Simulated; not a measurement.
# Simulated STM of Pt(211), part 4 of 4

Wanted: filled- and empty-state images of Pt(211).

Plane-wave DFT, r2SCAN, built-in PAW (the session's first sound run).

So far, work function, upper face (eV): step 2 (relaxing the slab, r2SCAN) 5.60; step 3 (images and spectra, r2SCAN) 5.60; step 4 (another functional: hamiltonian.xc = "pbe") 5.55; step 5 (another functional: hamiltonian.xc = "lda") 5.93.

**7. The same run with other settings**

Level of this step: plane-wave DFT, r2SCAN, built-in PAW; Tersoff-Hamann images.

An input spoilt on purpose, to show how the run answers: it repeats the earlier run that gave the images with efield.amplitude to 3.0, and scf.max_iter set to 50; its output block differs too.

The input, input.yaml:

```yaml
crystal:
  lattice:
    - [2.77185858, 0.0, 0.0]
    - [0.0, 6.78963917, 0.0]
    - [0.0, 0.0, 25.8018331424]
  atoms:
    - { symbol: Pt, position: [0.5, 0.0, 0.3294339574] }
    - { symbol: Pt, position: [0.0, 0.66666667, 0.3604459651] }
    - { symbol: Pt, position: [0.5, 0.33333333, 0.3914579729] }
    - { symbol: Pt, position: [0.0, 0.0, 0.4224699806] }
    - { symbol: Pt, position: [0.5, 0.661677883, 0.4552906552] }
    - { symbol: Pt, position: [0.0, 0.3267720967, 0.4862268179] }
    - { symbol: Pt, position: [0.5, -0.0079327923, 0.5173114882] }
    - { symbol: Pt, position: [0.0, 0.6671243555, 0.5494851163] }
    - { symbol: Pt, position: [0.5, 0.3247136063, 0.577306835] }
    - { symbol: Pt, position: [0.0, 0.0032579947, 0.618252861] }
    - { symbol: Pt, position: [0.5, 0.6820410067, 0.6441250815] }
    - { symbol: Pt, position: [0.0, 0.3556152942, 0.666590718] }
kpoints:
  mp_grid: { grid: [22, 10, 1] }
hamiltonian:
  xc: r2scan
scf:
  occupations: { method: fermi_dirac, width: 0.05 }
  convergence: { dr2_threshold: 1.0e-09 }
  n_extra_bands: 25
  max_iter: 50
efield:
  axis: 3
  dipole_correction: true
  ramp_position: 0.97
  ramp_width: 0.06
  amplitude: 3.0
output:
  band_densities: [{ e_range: [-1.0, 0] }, { e_range: [0, 1.0] }]
  write_potential: true
  write_density: true
  volumetric_format: npy
```

Launch:

```bash
$ dft run input.yaml --threads 4 --pin off --max-ram 12288MiB --backend cpu --events-out ev --progress --plain --runs-dir out
```

Numbers of over 12 decimals in the logs are rounded to 6 here.

What it wrote:

```text
scf.n_extra_bands = 25 over 108 filled bands (N_el = 216.0): the run solves 133 bands
Engine: dft, x86_64-unknown-linux-gnu
Pseudopotentials: kind: paw
Pseudopotential: Pt, paw, valence charge 18, recommended cutoff 500 eV (meta_gga), Pt.paw
Functional definition: r2SCAN
  parameter k0 = 0.174
  parameter k1 = 0.065
  parameter a1 = 4.9479
  exchange = r2scan_x(k0 = k0, k1 = k1, a1 = a1)
  correlation = r2scan_c
Crystal: 12 atoms, lattice volume = 485.588 Å³
Basis set: ecut = 500 eV, 12237 PW (Γ), exchange–correlation on 96×200×768 points (64 copies of the dense FFT grid, shifted against one another)
Bands: 133, of which v1, the nominal top of the filled ones, is band 108 counted from 1 (107 counted from 0)
Symmetry: 2 space group operations
Space group: Pm (ITA 6), of the structure as read, at distance tolerance 7.9e-5 Å
k-points: 72 of 220 (time reversal used)
Non-local potential: Pt, projectors of the file, l = 0: 3, l = 1: 2, l = 2: 2, l = 3: 1
PAW form: soft (Blöchl's): semilocal exchange-correlation on the pseudo side does not see the compensation charge
PAW frozen core: Pt, regenerated for the run's functional (the file was generated under x = pbe(κ = 0.804, μ = 0.219515), c = pbe(β = 0.066725))
PAW one-centre angular grid: Pt, 590 points (default); XC on 160 Gauss nodes
Initial density: superposition of atomic densities (neutral atoms: chi_scale 0, normalization atom), corrected by the library's trained network
Initial wavefunctions: pseudopotential atomic-orbital guess
Functional: x = r2scan, c = r2scan; τ floored in thin density (d = 2e-4 eV/Å³)
SCF iter   1: F=—  HF=-150929.820250 eV  |F-HF|=—  |Δ(HF+E_count)|=         —  Δρ=3.52e-1  dr2=3.21e4  dr2_τ=7.41e1  ethr=1.77e-3  p=-0.007 e·Å  D=-2.47e-3 V/Å  ΔV_dip=0.06 eV  dr2_dipole=2.21e4  V_vac-E_F(+/−)=39.06/-19.32 eV  ⟨swp⟩=25.8  Hψ=109619  notcnv=0  defer=586
efield: sawtooth ramp at fractional position 0.9700 (set: `efield.ramp_position`, or a place that a band, a saddle search or an elastic batch's reference lends), width 0.0600; the density the first Hamiltonian is built on has a dipole p = -0.007 e·Å; the dipole correction subtracts the counter field D = -2.47e-3 V/Å, which shifts the + side's vacuum level by +0.06 eV against the − side's; the planar-averaged density in the ramp window peaks in size at 1.1e-4 e/Å³
preconditioner: auto → LDOS  [metal: Δε(μ)=0.007 eV  Ē_g=10.971 eV  σ=0.050 eV  W_gap=0.03  n_scr=96 (ndim 8)  ℏωp=18.5 eV  f_vac=0.568  D(μ)=10.80/eV (n_scr^D=60)  β→1.0]
SCF iter   2: F=—  HF=-166059.714252 eV  |F-HF|=—  |Δ(HF+E_count)|=    1.51e4  Δρ=1.45e0  dr2=3.98e5  dr2_τ=2.24e3  ethr=1.77e-3  p=16.755 e·Å  D=6.24e0 V/Å  ΔV_dip=-161.10 eV  dr2_dipole=2.63e5  V_vac-E_F(+/−)=-2.89/92.73 eV  ⟨swp⟩=46.0  Hψ=406222  notcnv=254  defer=1280  recentre
SCF iter   3: F=—  HF=-150590.279970 eV  |F-HF|=—  |Δ(HF+E_count)|=    1.55e4  Δρ=2.34e-1  dr2=3.00e3  dr2_τ=8.06e1  ethr=1.77e-3  p=4.097 e·Å  D=1.53e0 V/Å  ΔV_dip=-39.39 eV  dr2_dipole=1.77e2  V_vac-E_F(+/−)=33.80/13.37 eV  ⟨swp⟩=31.7  Hψ=286840  notcnv=0  defer=1081
SCF iter   4: F=—  HF=-150540.392143 eV  |F-HF|=—  |Δ(HF+E_count)|=    4.99e1  Δρ=1.62e-1  dr2=1.36e3  dr2_τ=1.19e1  ethr=1.77e-3  p=1.709 e·Å  D=6.37e-1 V/Å  ΔV_dip=-16.43 eV  dr2_dipole=1.09e2  V_vac-E_F(+/−)=65.20/20.85 eV  ⟨swp⟩=15.0  Hψ=56659  notcnv=0  defer=1062
SCF iter   5: F=—  HF=-150512.997149 eV  |F-HF|=—  |Δ(HF+E_count)|=    2.74e1  Δρ=9.99e-2  dr2=4.10e2  dr2_τ=1.14e1  ethr=1.77e-3  p=2.399 e·Å  D=8.94e-1 V/Å  ΔV_dip=-23.06 eV  dr2_dipole=4.59e1  V_vac-E_F(+/−)=69.93/30.85 eV  ⟨swp⟩=12.4  Hψ=40661  notcnv=0  defer=1103
SCF iter   6: F=—  HF=-150500.825480 eV  |F-HF|=—  |Δ(HF+E_count)|=    1.22e1  Δρ=7.67e-2  dr2=1.53e2  dr2_τ=2.89e0  ethr=1.77e-3  p=1.871 e·Å  D=6.97e-1 V/Å  ΔV_dip=-17.99 eV  dr2_dipole=8.55e0  V_vac-E_F(+/−)=69.88/26.05 eV  ⟨swp⟩=10.0  Hψ=30297  notcnv=0  defer=1067
SCF iter   7: F=—  HF=-150468.515112 eV  |F-HF|=—  |Δ(HF+E_count)|=    3.23e1  Δρ=6.35e-2  dr2=9.64e1  dr2_τ=3.80e0  ethr=1.77e-3  p=2.616 e·Å  D=9.75e-1 V/Å  ΔV_dip=-25.15 eV  dr2_dipole=2.23e0  V_vac-E_F(+/−)=52.24/16.54 eV  ⟨swp⟩=10.0  Hψ=35552  notcnv=0  defer=1109
SCF iter   8: F=—  HF=-150454.219317 eV  |F-HF|=—  |Δ(HF+E_count)|=    1.43e1  Δρ=5.76e-2  dr2=6.36e1  dr2_τ=1.67e0  ethr=1.77e-3  p=2.941 e·Å  D=1.10e0 V/Å  ΔV_dip=-28.28 eV  dr2_dipole=3.33e-2  V_vac-E_F(+/−)=41.53/9.70 eV  ⟨swp⟩=8.9  Hψ=25549  notcnv=0  defer=1045
SCF iter   9: F=—  HF=-150447.957981 eV  |F-HF|=—  |Δ(HF+E_count)|=    6.26e0  Δρ=5.69e-2  dr2=5.94e1  dr2_τ=1.37e0  ethr=1.77e-3  p=3.091 e·Å  D=1.15e0 V/Å  ΔV_dip=-29.72 eV  dr2_dipole=4.85e-1  V_vac-E_F(+/−)=33.84/4.09 eV  ⟨swp⟩=8.5  Hψ=22946  notcnv=0  defer=1085
SCF iter  10: F=—  HF=-150446.096771 eV  |F-HF|=—  |Δ(HF+E_count)|=    1.86e0  Δρ=4.71e-2  dr2=6.14e1  dr2_τ=8.51e-1  ethr=1.77e-3  p=3.231 e·Å  D=1.20e0 V/Å  ΔV_dip=-31.07 eV  dr2_dipole=1.46e1  V_vac-E_F(+/−)=22.79/-4.45 eV  ⟨swp⟩=14.0  Hψ=51335  notcnv=0  defer=1076
[...]
SCF iter  21: F=—  HF=-150442.187982 eV  |F-HF|=—  |Δ(HF+E_count)|=   3.82e-6  Δρ=2.55e-5  dr2=8.87e-6  dr2_τ=3.18e-7  ethr=2.24e-8  p=3.543 e·Å  D=1.32e0 V/Å  ΔV_dip=-34.07 eV  dr2_dipole=7.00e-7  V_vac-E_F(+/−)=24.16/-0.23 eV  ⟨swp⟩=3.2  Hψ=17477  notcnv=0  defer=903
SCF iter  22: F=—  HF=-150442.187952 eV  |F-HF|=—  |Δ(HF+E_count)|=   3.03e-5  Δρ=1.13e-5  dr2=1.91e-6  dr2_τ=3.62e-8  ethr=4.11e-9  p=3.543 e·Å  D=1.32e0 V/Å  ΔV_dip=-34.07 eV  dr2_dipole=3.49e-7  V_vac-E_F(+/−)=24.16/-0.23 eV  ⟨swp⟩=3.1  Hψ=17066  notcnv=0  defer=901
SCF iter  23: F=—  HF=-150442.187952 eV  |F-HF|=—  |Δ(HF+E_count)|=   1.04e-7  Δρ=5.53e-6  dr2=4.29e-7  dr2_τ=1.33e-8  ethr=8.84e-10  p=3.543 e·Å  D=1.32e0 V/Å  ΔV_dip=-34.07 eV  dr2_dipole=3.91e-9  V_vac-E_F(+/−)=24.16/-0.23 eV  ⟨swp⟩=3.0  Hψ=16276  notcnv=0  defer=896
SCF iter  24: F=—  HF=-150442.187952 eV  |F-HF|=—  |Δ(HF+E_count)|=   6.37e-9  Δρ=3.02e-6  dr2=1.35e-7  dr2_τ=1.77e-9  ethr=1.98e-10  p=3.543 e·Å  D=1.32e0 V/Å  ΔV_dip=-34.07 eV  dr2_dipole=1.46e-14  V_vac-E_F(+/−)=24.16/-0.22 eV  ⟨swp⟩=2.9  Hψ=16378  notcnv=0  defer=896
Error: SIGTERM received: cancelled by the caller after 24 completed SCF iterations
```

It took 10 min on 4 threads of AMD EPYC 9R14 (Zen 4), shared host; peak memory 5 GiB.

Residual by cycle:

cycle, log10 residual and a bar from the least value:
```
        1        4.5 ##############################
        3        3.5 ###########################
        5        2.6 #########################
        7        2.0 #######################
        9        1.8 #######################
       11        1.6 ######################
       14       -0.2 ##################
       16       -1.7 ##############
       18       -2.6 ###########
       20       -4.3 #######
       22       -5.7 ###
       24       -6.9
```

The run was cut off at its time limit.

After 24 cycles the residual stands at 1.4e-7.

The program's message: “Error: SIGTERM received: cancelled by the caller after 24 completed SCF iterations”

The fault put into the input: a field far too strong.

**8. What came out**

```json
{
  "work function": "5.60 eV",
  "filled states, sample bias -0.3 V, setpoint the mean density at 2.5 Å": "corrugation 1.3 Å, highest over Pt",
  "filled states, sample bias -0.3 V, setpoint the mean density at 4 Å": "corrugation 0.80 Å, highest over Pt",
  "filled states, sample bias -1 V, setpoint the mean density at 2.5 Å": "corrugation 1.2 Å, highest over Pt",
  "filled states, sample bias -1 V, setpoint the mean density at 4 Å": "corrugation 0.75 Å, highest over Pt",
  "filled states, sample bias -2 V, setpoint the mean density at 2.5 Å": "corrugation 1.1 Å, highest over Pt",
  "filled states, sample bias -2 V, setpoint the mean density at 4 Å": "corrugation 0.72 Å, highest over Pt",
  "empty states, sample bias +0.3 V, setpoint the mean density at 2.5 Å": "corrugation 1.2 Å, highest over Pt",
  "empty states, sample bias +0.3 V, setpoint the mean density at 4 Å": "corrugation 0.75 Å, highest over Pt",
  "empty states, sample bias +1 V, setpoint the mean density at 2.5 Å": "corrugation 1.1 Å, highest over Pt",
  "empty states, sample bias +1 V, setpoint the mean density at 4 Å": "corrugation 0.67 Å, highest over Pt",
  "empty states, sample bias +2 V, setpoint the mean density at 2.5 Å": "corrugation 1.1 Å, highest over Pt",
  "empty states, sample bias +2 V, setpoint the mean density at 4 Å": "corrugation 0.71 Å, highest over Pt"
}
```

The bright spots lie over Pt in the filled states and over Pt in the empty states, with corrugations from 0.67 to 1.3 Å. Between 3 and 5 Å the density falls as exp(−2κz) with κ from 1.15 to 1.39 Å⁻¹, so the current drops by a factor of 9.9 to 16 per ångström. On this stepped face the corrugation is mostly the profile of the step. The Tersoff-Hamann model takes an s-wave tip and leaves out forces between tip and sample. Images nearer than 3 Å are at the edge of what it can describe. The in-plane cell was held at the value typed in, not relaxed. Spin-orbit coupling is left out, which matters for the bands of elements this heavy.

[Logs are printed without paths, hosts, clocks, repeated set-up lines and the standing remarks that a program may print on its own settings, such as how far it seeks lower states.]

[Hosts, paths, dates, database ids (printed as entryN), source tags and the programs' standing remarks are cut or masked in the printed files.]
